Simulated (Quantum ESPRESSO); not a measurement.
# Fixed-spin-moment curve of Fe3Si

How stiff is the total moment of Fe3Si, and does E(M) have further minima?

Main program and level: Quantum ESPRESSO 7.5; PBE; plane waves with GBRV 1.5 PBE potentials, no spin-orbit coupling.

## Step 1: Set-up

It takes space group Fm-3m (No. 225, cubic). The conventional cell has a = 5.653 Å, b = 5.653 Å, c = 5.653 Å, α = 90.00°, β = 90.00°, γ = 90.00°. Nearest to Fe lie 4 Fe at 2.45 Å and 4 Si at 2.45 Å. Nearest to Fe lie 8 Fe at 2.45 Å and 6 Si at 2.83 Å. Si has 14 Fe at 2.45 to 2.83 Å nearest. Farther neighbours are not listed.

The lattice constants were typed from memory of published values and not checked against a source.

## Step 2: The free run

pw.in

```
&CONTROL
  calculation = 'scf'
  prefix = 'pwscf'
  outdir = './tmp'
  pseudo_dir = './pseudo'
  disk_io = 'nowf'
/
&SYSTEM
  ibrav = 0
  celldm(1) = 8
  nat = 4
  ntyp = 2
  ecutwfc = 40
  ecutrho = 280
  nbnd = 39
  occupations = 'smearing'
  smearing = 'fd'
  degauss = 0.00367493
  nspin = 2
  starting_magnetization(1) = 0.175
  starting_magnetization(2) = 0
/
&ELECTRONS
  conv_thr = 8d-09
  electron_maxstep = 150
  mixing_beta = 0.3
/
ATOMIC_SPECIES
Fe     55.8450 fe_pbe_v1.5.uspp.F.UPF
Si     28.0850 si_pbe_v1.uspp.F.UPF
CELL_PARAMETERS alat
   0.0000000000000    0.6676638614068    0.6676638614068
   0.6676638614068    0.0000000000000    0.6676638614068
   0.6676638614068    0.6676638614068    0.0000000000000
ATOMIC_POSITIONS crystal
Fe      0.2500000000    0.2500000000    0.2500000000
Fe      0.7500000000    0.7500000000    0.7500000000
Fe      0.5000000000    0.5000000000    0.5000000000
Si      0.0000000000    0.0000000000    0.0000000000
K_POINTS automatic
10 10 10 0 0 0
```

Started as:

```console
OMP_NUM_THREADS=1 mpirun -n 4 pw.x -nk 4 -in pw.in > pw.out
```

The log of the run:

```text
Program PWSCF v.7.5 starts

     Message from routine setup:
     using ibrav=0 with symmetry is DISCOURAGED, use correct ibrav instead

     K-points division:     npool     =       4
     Subspace diagonalization in iterative solution of the eigenvalue problem:

     G-vector sticks info
     --------------------
     sticks:   dense  smooth     PW     G-vecs:    dense   smooth      PW
     Sum        1099     637    199                24045    10417    1837

     Using Slab Decomposition

     bravais-lattice index     =            0
     lattice parameter (alat)  =       8.0000  a.u.
     unit-cell volume          =     304.7709 (a.u.)^3
     number of atoms/cell      =            4
     number of atomic types    =            2
     number of electrons       =        52.00
     number of Kohn-Sham states=           39
     kinetic-energy cutoff     =      40.0000  Ry
     charge density cutoff     =     280.0000  Ry
     scf convergence threshold =      8.0E-09
     mixing beta               =       0.3000
     number of iterations used =            8  plain     mixing
     Exchange-correlation= SLA  PW   PBE  PBE
                           (   1   4   3   4   0   0   0)

     celldm(1)=   8.000000  celldm(2)=   0.000000  celldm(3)=   0.000000
     celldm(4)=   0.000000  celldm(5)=   0.000000  celldm(6)=   0.000000

     crystal axes: (cart. coord. in units of alat)
               a(1) = (   0.000000   0.667664   0.667664 )
               a(2) = (   0.667664   0.000000   0.667664 )
               a(3) = (   0.667664   0.667664   0.000000 )

     reciprocal axes: (cart. coord. in units 2 pi/alat)
               b(1) = ( -0.748880  0.748880  0.748880 )
               b(2) = (  0.748880 -0.748880  0.748880 )
               b(3) = (  0.748880  0.748880 -0.748880 )

     PseudoPot. # 1 for Fe read from file:
     fe_pbe_v1.5.uspp.F.UPF
     Pseudo is Ultrasoft + core correction, Zval = 16.0
     Generated by new atomic code, or converted to UPF format
     Using radial grid of  861 points,  6 beta functions with:
                l(1) =   0
                l(2) =   0
                l(3) =   1
                l(4) =   1
                l(5) =   2
                l(6) =   2
     Q(r) pseudized with  8 coefficients,  rinner =    1.000   1.000   1.000
                                                       1.000   1.000

     PseudoPot. # 2 for Si read from file:
     si_pbe_v1.uspp.F.UPF
     Pseudo is Ultrasoft + core correction, Zval =  4.0
     Generated by new atomic code, or converted to UPF format
     Using radial grid of  899 points,  6 beta functions with:
                l(1) =   0
                l(2) =   0
                l(3) =   1
                l(4) =   1
                l(5) =   2
                l(6) =   2
     Q(r) pseudized with  8 coefficients,  rinner =    0.900   0.900   0.900
                                                       0.900   0.900

     atomic species   valence    mass     pseudopotential
     Fe               16.00    55.84500     Fe( 1.00)
     Si                4.00    28.08500     Si( 1.00)

     Starting magnetic structure
     atomic species   magnetization
     Fe              0.175
     Si              0.000

     48 Sym. Ops., with inversion, found

   Cartesian axes

     site n.     atom                  positions (alat units)
         1        Fe     tau(   1) = (   0.3338319   0.3338319   0.3338319  )
         2        Fe     tau(   2) = (   1.0014958   1.0014958   1.0014958  )
         3        Fe     tau(   3) = (   0.6676639   0.6676639   0.6676639  )
         4        Si     tau(   4) = (   0.0000000   0.0000000   0.0000000  )

     number of k points=    47  Fermi-Dirac smearing, width (Ry)=  0.0037
                       cart. coord. in units 2pi/alat
        k(    1) = (   0.0000000   0.0000000   0.0000000), wk =   0.0010000
        k(    2) = (   0.0748880   0.0748880  -0.0748880), wk =   0.0080000
        k(    3) = (   0.1497760   0.1497760  -0.1497760), wk =   0.0080000
        k(    4) = (   0.2246639   0.2246639  -0.2246639), wk =   0.0080000
        k(    5) = (   0.2995519   0.2995519  -0.2995519), wk =   0.0080000
        [... 42 further k-points ...]

     Dense  grid:    24045 G-vectors     FFT dimensions: (  45,  45,  45)

     Smooth grid:    10417 G-vectors     FFT dimensions: (  32,  32,  32)

     Check: negative core charge=   -0.000049
     Generating pointlists ...
     new r_m :   0.2385 (alat units)  1.9081 (a.u.) for type    1
     new r_m :   0.2385 (alat units)  1.9081 (a.u.) for type    2

     Initial potential from superposition of free atoms

     starting charge      48.9993, renormalised to      52.0000
     Starting wfcs are   43 randomized atomic wfcs

     Self-consistent Calculation

     iteration #  1     ecut=    40.00 Ry     beta= 0.30
     Davidson diagonalization with overlap
     ethr =  1.00E-02,  avg # of iterations =  4.6

     total energy              =    -758.70020863 Ry
     estimated scf accuracy    <       7.74210673 Ry

     total magnetization       =     5.20 Bohr mag/cell
     absolute magnetization    =     5.33 Bohr mag/cell

     iteration #  2     ecut=    40.00 Ry     beta= 0.30
     Davidson diagonalization with overlap
     ethr =  1.00E-02,  avg # of iterations =  2.1

     total energy              =    -760.47038686 Ry
     estimated scf accuracy    <       1.65365989 Ry

     total magnetization       =     5.69 Bohr mag/cell
     absolute magnetization    =     6.19 Bohr mag/cell

     iteration #  3     ecut=    40.00 Ry     beta= 0.30
     Davidson diagonalization with overlap
     ethr =  3.18E-03,  avg # of iterations =  1.1

     total energy              =    -760.65249679 Ry
     estimated scf accuracy    <       0.75654695 Ry

     total magnetization       =     6.09 Bohr mag/cell
     absolute magnetization    =     6.40 Bohr mag/cell

     [... further iterations left out ...]

     iteration # 12     ecut=    40.00 Ry     beta= 0.30
     Davidson diagonalization with overlap
     ethr =  1.90E-08,  avg # of iterations =  2.3

     total energy              =    -760.72606837 Ry
     estimated scf accuracy    <       0.00000530 Ry

     total magnetization       =     5.26 Bohr mag/cell
     absolute magnetization    =     5.76 Bohr mag/cell

     iteration # 13     ecut=    40.00 Ry     beta= 0.30
     Davidson diagonalization with overlap
     ethr =  1.02E-08,  avg # of iterations =  2.1

     total energy              =    -760.72607730 Ry
     estimated scf accuracy    <       0.00000007 Ry

     total magnetization       =     5.24 Bohr mag/cell
     absolute magnetization    =     5.74 Bohr mag/cell

     iteration # 14     ecut=    40.00 Ry     beta= 0.30
     Davidson diagonalization with overlap
     ethr =  1.33E-10,  avg # of iterations =  4.0

     total energy              =    -760.72607755 Ry
     estimated scf accuracy    <       0.00000001 Ry

     total magnetization       =     5.24 Bohr mag/cell
     absolute magnetization    =     5.74 Bohr mag/cell

     iteration # 15     ecut=    40.00 Ry     beta= 0.30
     Davidson diagonalization with overlap
     ethr =  1.92E-11,  avg # of iterations =  2.0

     Magnetic moment per site  (integrated on atomic sphere of radius R)
     atom   1 (R=0.239)  charge= 14.4769  magn=  1.4158
     atom   2 (R=0.239)  charge= 14.4769  magn=  1.4158
     atom   3 (R=0.239)  charge= 14.3719  magn=  2.6091
     atom   4 (R=0.239)  charge=  2.0479  magn= -0.0730

     End of self-consistent calculation

     [... lines left out ...]
     the Fermi energy is    17.4217 ev

!    total energy              =    -760.72607762 Ry
     estimated scf accuracy    <          3.8E-09 Ry
     smearing contrib. (-TS)   =      -0.00153189 Ry
     internal energy E=F+TS    =    -760.72454573 Ry

     The total energy is F=E-TS. E is the sum of the following terms:
     one-electron contribution =    -402.62611847 Ry
     hartree contribution      =     231.95171828 Ry
     xc contribution           =     -92.19118710 Ry
     ewald contribution        =    -497.85895844 Ry

     total magnetization       =     5.24 Bohr mag/cell
     absolute magnetization    =     5.74 Bohr mag/cell

     convergence has been achieved in  15 iterations

=------------------------------------------------------------------------------=
   JOB DONE.
=------------------------------------------------------------------------------=
```

Run time: 23 s. Hardware: 4 MPI ranks of Intel Xeon Platinum 8488C (Sapphire Rapids), shared host; peak memory 0.44 GiB; 88 s of CPU time.

Spin moment in the atom's sphere by atom:

```
atom  spin moment in the atom's sphere (μB)
 Fe1                                   1.42
 Fe2                                   1.42
 Fe3                                   2.61
 Si4                                  -0.07
```

Numbers from this step:

```
smearing term TS       : 0.02084 eV
magnetization          : 5.242 μB
absolute magnetization : 5.742 μB
final state            : ferromagnetic
```

## Step 3: Moment fixed at 0 μB

The two spin channels are filled to separate Fermi energies, so that the total moment meets the target. Half of the up one less the down one is the slope dE/dM.

Changes to pw.in since step 2:

```diff
@@ -19,4 +19,5 @@
   nspin = 2
-  starting_magnetization(1) = 0.175
+  starting_magnetization(1) = 0.0088
   starting_magnetization(2) = 0
+  tot_magnetization = 0
 /
```

The log of the run:

```text
     [... lines left out ...]
Program PWSCF v.7.5 starts
     [... lines left out ...]
     number of atoms/cell      =            4
     [... lines left out ...]
     number of electrons       =        52.00 (up:  26.00, down:  26.00)
     number of Kohn-Sham states=           39
     kinetic-energy cutoff     =      40.0000  Ry
     charge density cutoff     =     280.0000  Ry
     scf convergence threshold =      8.0E-09
     [... lines left out ...]
     48 Sym. Ops., with inversion, found
     [... lines left out ...]
     number of k points=    47  Fermi-Dirac smearing, width (Ry)=  0.0037
     [... lines left out ...]
     iteration # 22     ecut=    40.00 Ry     beta= 0.30
     [... lines left out ...]
     Magnetic moment per site  (integrated on atomic sphere of radius R)
     atom   1 (R=0.239)  charge= 14.4583  magn=  0.0001
     atom   2 (R=0.239)  charge= 14.4583  magn=  0.0001
     atom   3 (R=0.239)  charge= 14.4251  magn= -0.0001
     atom   4 (R=0.239)  charge=  2.0353  magn= -0.0000
     [... lines left out ...]
     the spin up/dw Fermi energies are    17.4758   17.4759 ev
!    total energy              =    -760.64111958 Ry
     estimated scf accuracy    <          3.4E-09 Ry
     smearing contrib. (-TS)   =      -0.00834470 Ry
     [... lines left out ...]
     total magnetization       =    -0.00 Bohr mag/cell
     absolute magnetization    =     0.00 Bohr mag/cell
     convergence has been achieved in  22 iterations
```

Wall time 28 s (4 MPI ranks); peak memory 0.45 GiB.

Numbers from this step:

* magnetization: 0 μB
* absolute magnetization: 0 μB
* half the difference of the two Fermi energies: 0 meV
* largest moment: 0 μB

## Step 4: Moment fixed at 0.643 μB

Changes to pw.in since step 3:

```diff
@@ -19,5 +19,5 @@
   nspin = 2
-  starting_magnetization(1) = 0.0088
+  starting_magnetization(1) = 0.0134
   starting_magnetization(2) = 0
-  tot_magnetization = 0
+  tot_magnetization = 0.643
 /
```

The log of the run:

```text
     [... lines left out ...]
Program PWSCF v.7.5 starts
     [... lines left out ...]
     number of atoms/cell      =            4
     [... lines left out ...]
     number of electrons       =        52.00 (up:  26.32, down:  25.68)
     number of Kohn-Sham states=           39
     kinetic-energy cutoff     =      40.0000  Ry
     charge density cutoff     =     280.0000  Ry
     scf convergence threshold =      8.0E-09
     [... lines left out ...]
     48 Sym. Ops., with inversion, found
     [... lines left out ...]
     number of k points=    47  Fermi-Dirac smearing, width (Ry)=  0.0037
     [... lines left out ...]
     iteration # 27     ecut=    40.00 Ry     beta= 0.30
     [... lines left out ...]
     Magnetic moment per site  (integrated on atomic sphere of radius R)
     atom   1 (R=0.239)  charge= 14.4593  magn=  0.3036
     atom   2 (R=0.239)  charge= 14.4593  magn=  0.3036
     atom   3 (R=0.239)  charge= 14.4223  magn=  0.1148
     atom   4 (R=0.239)  charge=  2.0360  magn= -0.0267
     [... lines left out ...]
     the spin up/dw Fermi energies are    17.3744   17.5190 ev
!    total energy              =    -760.64308323 Ry
     estimated scf accuracy    <          5.5E-09 Ry
     smearing contrib. (-TS)   =      -0.00770726 Ry
     [... lines left out ...]
     total magnetization       =     0.64 Bohr mag/cell
     absolute magnetization    =     0.82 Bohr mag/cell
     convergence has been achieved in  27 iterations
```

It took 35 s on 4 MPI ranks; peak memory 0.45 GiB.

Spin moment in the atom's sphere by atom:

```
atom  spin moment in the atom's sphere (μB)
 Fe1                                  0.304
 Fe2                                  0.304
 Fe3                                  0.115
 Si4                                 -0.027
```

Read from the output:

```yaml
magnetization: 0.643 μB
absolute_magnetization: 0.822 μB
half_the_difference_of_the_two_fermi_energies: -72.3 meV
```

## Step 5: Moment fixed at 1.287 μB

Changes to pw.in since step 4:

```diff
@@ -19,5 +19,5 @@
   nspin = 2
-  starting_magnetization(1) = 0.0134
+  starting_magnetization(1) = 0.0268
   starting_magnetization(2) = 0
-  tot_magnetization = 0.643
+  tot_magnetization = 1.287
 /
```

The log of the run:

```text
     [... lines left out ...]
Program PWSCF v.7.5 starts
     [... lines left out ...]
     number of atoms/cell      =            4
     [... lines left out ...]
     number of electrons       =        52.00 (up:  26.64, down:  25.36)
     number of Kohn-Sham states=           39
     kinetic-energy cutoff     =      40.0000  Ry
     charge density cutoff     =     280.0000  Ry
     scf convergence threshold =      8.0E-09
     [... lines left out ...]
     48 Sym. Ops., with inversion, found
     [... lines left out ...]
     number of k points=    47  Fermi-Dirac smearing, width (Ry)=  0.0037
     [... lines left out ...]
     iteration # 25     ecut=    40.00 Ry     beta= 0.30
     [... lines left out ...]
     Magnetic moment per site  (integrated on atomic sphere of radius R)
     atom   1 (R=0.239)  charge= 14.4775  magn= -0.4622
     atom   2 (R=0.239)  charge= 14.4775  magn= -0.4622
     atom   3 (R=0.239)  charge= 14.3700  magn=  2.1168
     atom   4 (R=0.239)  charge=  2.0508  magn=  0.0423
     [... lines left out ...]
     the spin up/dw Fermi energies are    17.4667   17.7006 ev
!    total energy              =    -760.67040973 Ry
     estimated scf accuracy    <          4.1E-09 Ry
     smearing contrib. (-TS)   =      -0.00538103 Ry
     [... lines left out ...]
     total magnetization       =     1.29 Bohr mag/cell
     absolute magnetization    =     3.21 Bohr mag/cell
     convergence has been achieved in  25 iterations
```

It took 36 s on 4 MPI ranks; peak memory 0.45 GiB; 2.4 min of CPU time.

Read from the output:

```yaml
magnetization: 1.287 μB
absolute_magnetization: 3.211 μB
half_the_difference_of_the_two_fermi_energies: -116.9 meV
largest_moment: 2.117 μB
```

## Step 6: E(M)

The runs not shown differ in the target, the start and the number of states alone. The point at 5.24 μB is the free run, entered with slope zero.

Table of energy over the lowest by total spin moment:

```
total spin moment (μB a cell)  energy over the lowest (meV a cell)
                         0.00                                 1156
                         0.64                                 1129
                         1.29                                  757
                         1.93                                  661
                         2.57                                  507
                         3.22                                  308
                         3.86                                  125
                         4.50                                 49.4
                         5.15                                 1.30
                         5.24                                    0
                         5.79                                 25.8
                         6.43                                  104
                         7.08                                  280
```

dE/dM against total spin moment:

```
total spin moment (μB a cell)  dE/dM (meV/μB)
                         0.00         -0.0467
                         0.64           -72.3
                         1.29            -117
                         1.93            -190
                         2.57            -286
                         3.22            -316
                         3.86            -204
                         4.50           -96.2
                         5.15           -27.7
                         5.24               0
                         5.79            75.6
                         6.43             186
                         7.08             346
```

The largest site moment by total spin moment:

```
total spin moment (μB a cell)  largest site moment (μB)
                         0.00                    6.3e-5
                         0.64                     0.304
                         1.29                      2.12
                         1.93                      2.18
                         2.57                      2.18
                         3.22                      2.33
                         3.86                      2.55
                         4.50                      2.57
                         5.15                      2.60
                         5.24                      2.61
                         5.79                      2.59
                         6.43                      2.59
                         7.08                      2.65
```

## Step 7: What came out

```yaml
moment_of_the_free_run: 5.24 μB a cell
energy_at_zero_total_moment: 1156 meV a cell over the lowest
```

What this shows: At zero total moment the site moments vanish, so the 1156 meV a cell is the energy of forming them. Energies and slopes do not fit one curve, so the points lie on more than one branch of solutions. All runs start parallel; opposed orders may lie lower.

[Logs and program files are shortened in this print: banners, set-up blocks, solver, clock and traceback lines can be left out without a mark of their own.]

[Logs are printed without paths, hosts, clocks, repeated set-up lines and the standing remarks that a program may print on its own settings, such as how far it seeks lower states.]

[Hosts, paths, dates, database ids (printed as entryN), source tags and the programs' standing remarks are cut or masked in the printed files.]

[Where a cell is said to come from a database of computed structures, the database is the Materials Project.]
